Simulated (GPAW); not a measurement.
**Core-hole calculation of the Te K edge in zinc-blende (ZnTe)₁₋ₓ(CdTe)ₓ at x = 0.75**

Aim: the Te K edge in zinc-blende (ZnTe)₁₋ₓ(CdTe)ₓ at x = 0.75, one member of a composition series.

Main program and level: GPAW 26.7.0; X-ray absorption from dipole matrix elements to empty bands, plane-wave PAW PBE.

## (1) Starting point

The cell holds 16 atoms: 6 Cd, 8 Te and 2 Zn. Cell: a = 9.032 Å, b = 9.032 Å, c = 9.032 Å, α = 60.0°, β = 60.0°, γ = 60.0°. 16-atom zinc-blende cell, 6 of 8 Zn sites taken by Cd at random, lattice constants typed for the ends and interpolated (Vegard).

## (2) Relaxation

Bond lengths around the absorber set the edge shape, so the atoms are relaxed before any spectrum.

Input file relax.py:

```python
import numpy as np
from ase import Atoms
from ase.parallel import parprint, paropen
from gpaw import GPAW, PW, FermiDirac, Mixer, MixerDif, setup_paths
from ase.optimize import BFGS

atoms = Atoms('CdTeZnTeCdTeCdTeCdTeCdTeZnTeCdTe',
    cell=[[0, 6.38675, 6.38675],
     [6.38675, 0, 6.38675],
     [6.38675, 6.38675, 0]],
    scaled_positions=[[0.004089, 0.000316, 0.99836],
     [0.12396, 0.12576, 0.125869],
     [0.998767, 0.001638, 0.499443],
     [0.124147, 0.124041, 0.627238],
     [0.998208, 0.49843, 0.997077],
     [0.124776, 0.629789, 0.124848],
     [0.001116, 0.497525, 0.498558],
     [0.127122, 0.623773, 0.626584],
     [0.500458, 0.001106, 0.998491],
     [0.626618, 0.122061, 0.125317],
     [0.498287, 0.999948, 0.499905],
     [0.62389, 0.124551, 0.620752],
     [0.49898, 0.502176, 0.998382],
     [0.6277, 0.625124, 0.12424],
     [0.499749, 0.500628, 0.503799],
     [0.623219, 0.624459, 0.627443]],
    pbc=True)
atoms.calc = GPAW(legacy_gpaw=True, mode=PW(400, force_complex_dtype=True), xc='PBE', setups={},
    kpts={'size': (3, 3, 3), 'gamma': True}, occupations=FermiDirac(0.08),
    charge=0, mixer=Mixer(0.1, 5, 50), maxiter=150,
    convergence={'density': 0.0001, 'eigenstates': 1e-6}, txt='relax.txt')
steps = []
opt = BFGS(atoms, logfile='-')
opt.attach(lambda: steps.append([atoms.get_potential_energy(), float(np.linalg.norm(atoms.get_forces(), axis=1).max())]))
done = opt.run(fmax=0.05, steps=30)
out = dict(done=bool(done), steps=steps, frac=atoms.get_scaled_positions().tolist())
import json
with paropen('out.json', 'w') as f:
    json.dump(out, f)
```

The run is started by

```bash
$ OMP_NUM_THREADS=1 mpirun -n 4 gpaw python relax.py
```

Numbers of over 12 decimals in the logs are rounded to 6 here.

Log:

```text
Input parameters:
  convergence: {density: 0.0001,
                eigenstates: 1e-06}
  kpts: {gamma: True,
         size: (3, 3, 3)}
  maxiter: 150
  mixer: {backend: pulay,
          beta: 0.1,
          method: separate,
          nmaxold: 5,
          weight: 50}
  mode: {ecut: 400.0,
         force_complex_dtype: True,
         name: pw}
  occupations: {fixmagmom: False,
                name: fermi-dirac,
[...]
14 Cd    0.01562   -0.00655   -0.00339
 15 Te   -0.01387   -0.02727   -0.00663
Step     Time          Energy          fmax
BFGS:    0 02:02:46      -39.598257        0.941010
BFGS:    1 02:03:32      -39.688683        0.857323
BFGS:    2 02:04:54      -40.043560        0.228472
BFGS:    3 02:05:53      -40.059480        0.103695
BFGS:    4 02:06:25      -40.060546        0.104807
BFGS:    5 02:07:24      -40.055110        0.175606
BFGS:    6 02:08:17      -40.062833        0.046266
[key lines of the parts left out:]
Converged after 7 iterations.
Dipole moment: (-36.959287, -36.949627, -37.760593) |e|*Ang
Free energy:    -40.062833
Fermi level: 4.28864
```

Run time: 7.7 min. Hardware: 4 MPI ranks of Arm Neoverse V1, shared host; peak memory 0.43 GiB; 31 min of CPU time.

In 6 steps the energy fell by 465 meV (energies extrapolated to zero smearing) and the largest force to 0.046 eV/Å. Atom 10 (Te; the text counts from 1, the script from 0) is among those that moved most, by 0.14 Å.

## (3) The field without a hole

The ground state comes first: it tells whether the system has a gap, which decides how the excited electron is treated.

Input file scf.py:

```python
import numpy as np
from ase import Atoms
from ase.parallel import parprint, paropen
from gpaw import GPAW, PW, FermiDirac, Mixer, MixerDif, setup_paths
from gpaw.test import gen
setup_paths.insert(0, '.')
gen('Te', name='nch1s', xcname='PBE', corehole=(1, 0, 0), write_xml=True)
from gpaw.mpi import world
world.barrier()

atoms = Atoms('CdTeZnTeCdTeCdTeCdTeCdTeZnTeCdTe',
    cell=[[0, 6.38675, 6.38675],
     [6.38675, 0, 6.38675],
     [6.38675, 6.38675, 0]],
    scaled_positions=[[0.0011929, 0.0009101, 0.0002617],
     [0.120817, 0.1198683, 0.1414092],
     [0.9987387, 0.0000254, 0.500541],
     [0.1188904, 0.119551, 0.619723],
     [0.9998069, 0.5002471, 0.999141],
     [0.1403783, 0.6198085, 0.1189623],
     [0.0007431, 0.4996441, 0.4991897],
     [0.1199844, 0.640972, 0.6185334],
     [0.5010119, 0.0006637, 0.9978341],
     [0.6208066, 0.1406994, 0.1186624],
     [0.4987768, 0.9993459, 0.4986204],
     [0.6400426, 0.1199008, 0.6182432],
     [0.4994163, 0.5000444, 0.0012861],
     [0.6189836, 0.6201884, 0.1208479],
     [0.5007592, 0.500025, 0.5010715],
     [0.6206789, 0.6194568, 0.6418269]],
    pbc=True)
atoms.calc = calc = GPAW(legacy_gpaw=True, mode=PW(400, force_complex_dtype=True), xc='PBE', setups={1: 'nch1s'},
    kpts={'size': (2, 2, 2), 'gamma': True}, occupations=FermiDirac(0.05),
    charge=0, mixer=Mixer(0.1, 5, 50), maxiter=150,
    convergence={'density': 0.0001, 'eigenstates': 1e-6}, txt='scf.txt')
energy = atoms.get_potential_energy() + calc.get_reference_energy()
ef = calc.get_fermi_level()
out = dict(energy=energy, fermi=ef, forces=atoms.get_forces().tolist())
parprint(f'all-electron energy {energy:.4f} eV, Fermi level {ef:.4f} eV')
ev = np.array([[calc.get_eigenvalues(k, s) for k in range(len(calc.get_ibz_k_points()))] for s in range(calc.get_number_of_spins())])
out['homo'], out['lumo'], out['counts'] = ev[ev < ef].max(), ev[ev > ef].min(), sorted(set((ev < ef).sum((0, 2)).tolist()))
out['filled'] = (ev[:, 0] < ef).sum(1).tolist()
import json
with paropen('out.json', 'w') as f:
    json.dump(out, f)
```

The run is started by

```bash
$ OMP_NUM_THREADS=1 mpirun -n 4 gpaw python scf.py
```

Log:

```text
Input parameters:
  convergence: {density: 0.0001,
                eigenstates: 1e-06}
  kpts: {gamma: True,
         size: (2, 2, 2)}
  maxiter: 150
  mixer: {backend: pulay,
          beta: 0.1,
          method: separate,
          nmaxold: 5,
          weight: 50}
  mode: {ecut: 400.0,
         force_complex_dtype: True,
         name: pw}
  occupations: {fixmagmom: False,
                name: fermi-dirac,
                width: 0.05}
  setups: {1: nch1s}
  xc: PBE

Initialize ...

[... PAW data sets ...]

Reference energy: -2489086.832279  # eV

Spin-paired calculation

[... convergence settings ...]
Symmetries present (total): 1
  [... symmetry matrices ...]

8 k-points: 2 x 2 x 2 Monkhorst-Pack grid + [1/4,1/4,1/4]
8 k-points in the irreducible part of the Brillouin zone
       k-points in crystal coordinates                weights
   0:     0.00000000    0.00000000    0.00000000          1/8
   1:     0.00000000    0.00000000    0.50000000          1/8
   2:     0.00000000    0.50000000    0.00000000          1/8
   3:     0.00000000    0.50000000    0.50000000          1/8
   4:     0.50000000    0.00000000    0.00000000          1/8
   5:     0.50000000    0.00000000    0.50000000          1/8
   6:     0.50000000    0.50000000    0.00000000          1/8
   7:     0.50000000    0.50000000    0.50000000          1/8

Wave functions: Plane wave expansion
  Cutoff energy: 400.000 eV
  Number of coefficients (min, max): 9409, 9438
  Pulay-stress correction: 0.000000 eV/Ang^3 (de/decut=0.000000)
  Using FFTW library
  Wavefunction extrapolation:
    Improved wavefunction reuse through dual PAW basis

Occupation numbers: Fermi-Dirac:
  width: 0.0500  # eV

Eigensolver
   Davidson(niter=2)

Densities:
  Coarse grid: 42*42*42 grid
  Fine grid: 84*84*84 grid
  Total Charge: 0.000000

Density mixing:
  Method: separate
  Backend: pulay
  Linear mixing parameter: 0.1
  old densities: 5
  Width of damping distribution: 1.1
  Damping of long wavelength oscillations: 50

[... Hamiltonian set-up ...]
Number of atoms: 16
Number of atomic orbitals: 104
Number of bands in calculation: 91
Number of valence electrons: 144
Bands to converge: occupied

... initialized

Initializing position-dependent things.

Density initialized from atomic densities
Creating initial wave functions:
  91 bands from LCAO basis set

                                      Cd

                                  Cd
                               Te
                     Zn
                     Te   Cd
                       Te
                 Zn
              Te            CTe

                   Te
                        Cd

                     Te
            Te

       Cd

Atomic positions and initial magnetic moments

Positions:
   0 Cd     0.007484    0.009290    0.013431    ( 0.0000,  0.0000,  0.0000)
   1 Te     1.668714    1.674773    1.537197    ( 0.0000,  0.0000,  0.0000)
   2 Zn     3.196992    9.575525    6.378857    ( 0.0000,  0.0000,  0.0000)
   3 Te     4.721558    4.717339    1.522866    ( 0.0000,  0.0000,  0.0000)
   4 Cd     9.576217   12.766781    9.580470    ( 0.0000,  0.0000,  0.0000)
   5 Te     4.718344    1.656344    4.855123    ( 0.0000,  0.0000,  0.0000)
   6 Cd     6.379302    3.192946    3.195848    ( 0.0000,  0.0000,  0.0000)
[...]
13 Te     4.732814    4.725119    7.914282    ( 0.0000,  0.0000,  0.0000)
  14 Cd     6.393753    6.398442    6.391758    ( 0.0000,  0.0000,  0.0000)
  15 Te     8.055504    8.063309    7.920437    ( 0.0000,  0.0000,  0.0000)

Unit cell:
           periodic     x           y           z      points  spacing
  1. axis:    yes    0.000000    6.386750    6.386750    42     0.1756
  2. axis:    yes    6.386750    0.000000    6.386750    42     0.1756
  3. axis:    yes    6.386750    6.386750    0.000000    42     0.1756

  Lengths:   9.032228   9.032228   9.032228
  Angles:   60.000000  60.000000  60.000000

Effective grid spacing dv^(1/3) = 0.1916

iter:   1   -40.871487
iter:   2   -40.526475   -1.03  -1.25
iter:   3   -39.569719   -1.43  -1.32
iter:   4   -39.589242   -2.45  -1.59
iter:   5   -39.982911   -1.70  -1.65
iter:   6   -39.579149   -2.27  -2.03
iter:   7   -39.592147   -2.18  -2.53
iter:   8   -39.562830c  -3.45  -2.72
iter:   9   -39.563363c  -4.48  -3.16
iter:  10   -39.560100c  -3.70  -3.19
iter:  11   -39.559849c  -4.50  -3.19
iter:  12   -39.559996c  -4.94  -3.32
iter:  13   -39.559886c  -5.35  -3.39
iter:  14   -39.559900c  -5.30  -3.82
iter:  15   -39.559882c  -6.18c -4.20c

Converged after 15 iterations.

Dipole moment: (-36.825852, -36.816146, -37.627259) |e|*Ang

Energy contributions relative to reference atoms: (reference = -2489086.832279)

Kinetic:       +152.855103
Potential:     -137.974025
External:        +0.000000
XC:             -56.935702
Entropy (-ST):   -0.000092
Local:           +2.494788
SIC:             +0.000000
--------------------------
Free energy:    -39.559928
Extrapolated:   -39.559882

Showing only first 2 kpts
 Kpt  Band  Eigenvalues  Occupancy
  0    70      3.82981    1.99974
  0    71      3.83117    1.99973
  0    72      4.66931    0.00078
  0    73      5.47475    0.00000

  1    70      3.40533    2.00000
  1    71      3.40819    2.00000
  1    72      5.80435    0.00000
  1    73      5.81267    0.00000

Fermi level: 4.27695

Gap: 0.838 eV
Transition (v -> c):
  (s=0, k=0, n=71, [0.00, 0.00, 0.00]) -> (s=0, k=0, n=72, [0.00, 0.00, 0.00])
No difference between direct/indirect transitions

Forces in eV/Ang:
  0 Cd   -0.01774    0.00488   -0.01262
  1 Te   -0.00658   -0.02576    0.00455
  2 Zn   -0.00774    0.00290   -0.00236
  3 Te    0.01499    0.01692    0.00004
  4 Cd   -0.00544   -0.02476   -0.01264
  5 Te    0.02264    0.00386    0.02492
  6 Cd   -0.00845   -0.00534    0.00466
[...]
13 Te   -0.02245    0.00154    0.01599
 14 Cd    0.01272   -0.00751   -0.00197
 15 Te   -0.00385   -0.01722   -0.01682
Scalar-relativistic atomic PBE calculation for Te (Tellurium, Z=52)
Core hole in 1s state (1s occupation: 2.0)
750 radial gridpoints.
|------------------------------------------------|
|------------------------------------------------|
[... the atom generator's iteration count ...]

Energy contributions:
-------------------------
Kinetic:    +7108.250787
XC:          -175.472212
Potential: -13723.711045
-------------------------
Total:      -6790.932470

state      eigenvalue         ekin         rmax
-----------------------------------------------
1s^2.0 : -1160.814298  1480.750456        0.018
2s^2.0 :  -178.080016   309.379001        0.101
2p^6.0 :  -160.017845   291.944121        0.081
3s^2.0 :   -35.440441    89.454795        0.293
3p^6.0 :   -29.546334    82.849566        0.286
3d^10.0:   -20.582915    75.521181        0.238
4s^2.0 :    -6.034797    24.833656        0.701
4p^6.0 :    -4.205216    21.277200        0.738
4d^10.0:    -1.530975    15.102676        0.811
5s^2.0 :    -0.554494     3.827682        1.795
5p^4.0 :    -0.218855     2.273928        2.171
-----------------------------------------------
(units: Bohr and Hartree)

Generating PAW setup
Kinetic energy of the core from tauc = 7310.467156876666
Cutoffs:
rc(s)=2.230
rc(p)=2.260
rc(d)=2.340
rc(vbar)=2.160
rc(comp)=2.160
rc(nct)=2.340

Kinetic energy of the core states: 7091.499712
Charge: 0.0
Core electrons: 46.0
Valence electrons: 6.0
Pseudo-core charge: 1.877763
Shape function alpha=2.143
Pseudo-electron charge 8.550409
state    eigenvalue         norm
--------------------------------
5s(2) :    -0.554494     1.250797
*s    :     0.445506
5p(4) :    -0.218855     1.042763
*p    :     0.781145
*d    :     0.000000
--------------------------------

Diagonalizing with gridspacing h=0.050

state   all-electron     PAW
-------------------------------
5s:      -0.554494    -0.557554
5p:      -0.218855    -0.220050
*d:                    0.032254
*f:                    0.070321
-------------------------------
all-electron energy -2489126.3922 eV, Fermi level 4.2769 eV
```

It took 64 s on 4 MPI ranks; peak memory 0.4 GiB; 4.3 min of CPU time.

The mesh shows a gap of 0.84 eV. The excited electron is kept all the same, so that all members of the series, with or without a gap, are treated alike.

## (4) Cell without a hole, the energy reference

The photon energy needs a difference of total energies, so the cell and mesh of the coming hole run are first run without a hole.

Edit scf.py of step 3 so:

```diff
@@ -32,3 +32,3 @@
 atoms.calc = calc = GPAW(legacy_gpaw=True, mode=PW(400, force_complex_dtype=True), xc='PBE', setups={1: 'nch1s'},
-    kpts={'size': (2, 2, 2), 'gamma': True}, occupations=FermiDirac(0.05),
+    kpts={'size': (3, 3, 3), 'gamma': True}, occupations=FermiDirac(0.02),
     charge=0, mixer=Mixer(0.1, 5, 50), maxiter=150,
```

Log:

```text
Input parameters:
  convergence: {density: 0.0001,
                eigenstates: 1e-06}
  kpts: {gamma: True,
         size: (3, 3, 3)}
  maxiter: 150
  mixer: {backend: pulay,
          beta: 0.1,
          method: separate,
          nmaxold: 5,
          weight: 50}
  mode: {ecut: 400.0,
         force_complex_dtype: True,
         name: pw}
  occupations: {fixmagmom: False,
                name: fermi-dirac,
[...]
5s(2) :    -0.554494     1.250797
*s    :     0.445506
5p(4) :    -0.218855     1.042763
*p    :     0.781145
*d    :     0.000000
--------------------------------

Diagonalizing with gridspacing h=0.050

state   all-electron     PAW
-------------------------------
5s:      -0.554494    -0.557554
5p:      -0.218855    -0.220050
*d:                    0.032254
*f:                    0.070321
-------------------------------
all-electron energy -2489126.8935 eV, Fermi level 4.2466 eV
[key lines of the parts left out:]
Converged after 16 iterations.
Dipole moment: (-36.960955, -36.951268, -37.762547) |e|*Ang
Free energy:    -40.061242
Fermi level: 4.24663
```

It took 2.1 min on 4 MPI ranks; peak memory 0.42 GiB.

Reference energy: -2489126.893 eV with the cores included.

(Continued in part 2 of 2.)

[Banner, clock and machine lines of the logs are left out without a mark of their own.]

[Logs are printed without paths, hosts, clocks, repeated set-up lines and the standing remarks that a program may print on its own settings, such as how far it seeks lower states.]

[Hosts, paths, dates, database ids (printed as entryN), source tags and the programs' standing remarks are cut or masked in the printed files.]

[Lists of maxima count a maximum above −3 eV only where it reaches 4 % of the highest in the window and stands out from its surroundings by 2 % of it (1.5 % where it reaches 55 %); shoulders and weaker maxima are passed over, and of the rest the first, up to two pre-edge ones and the few strongest are named.]
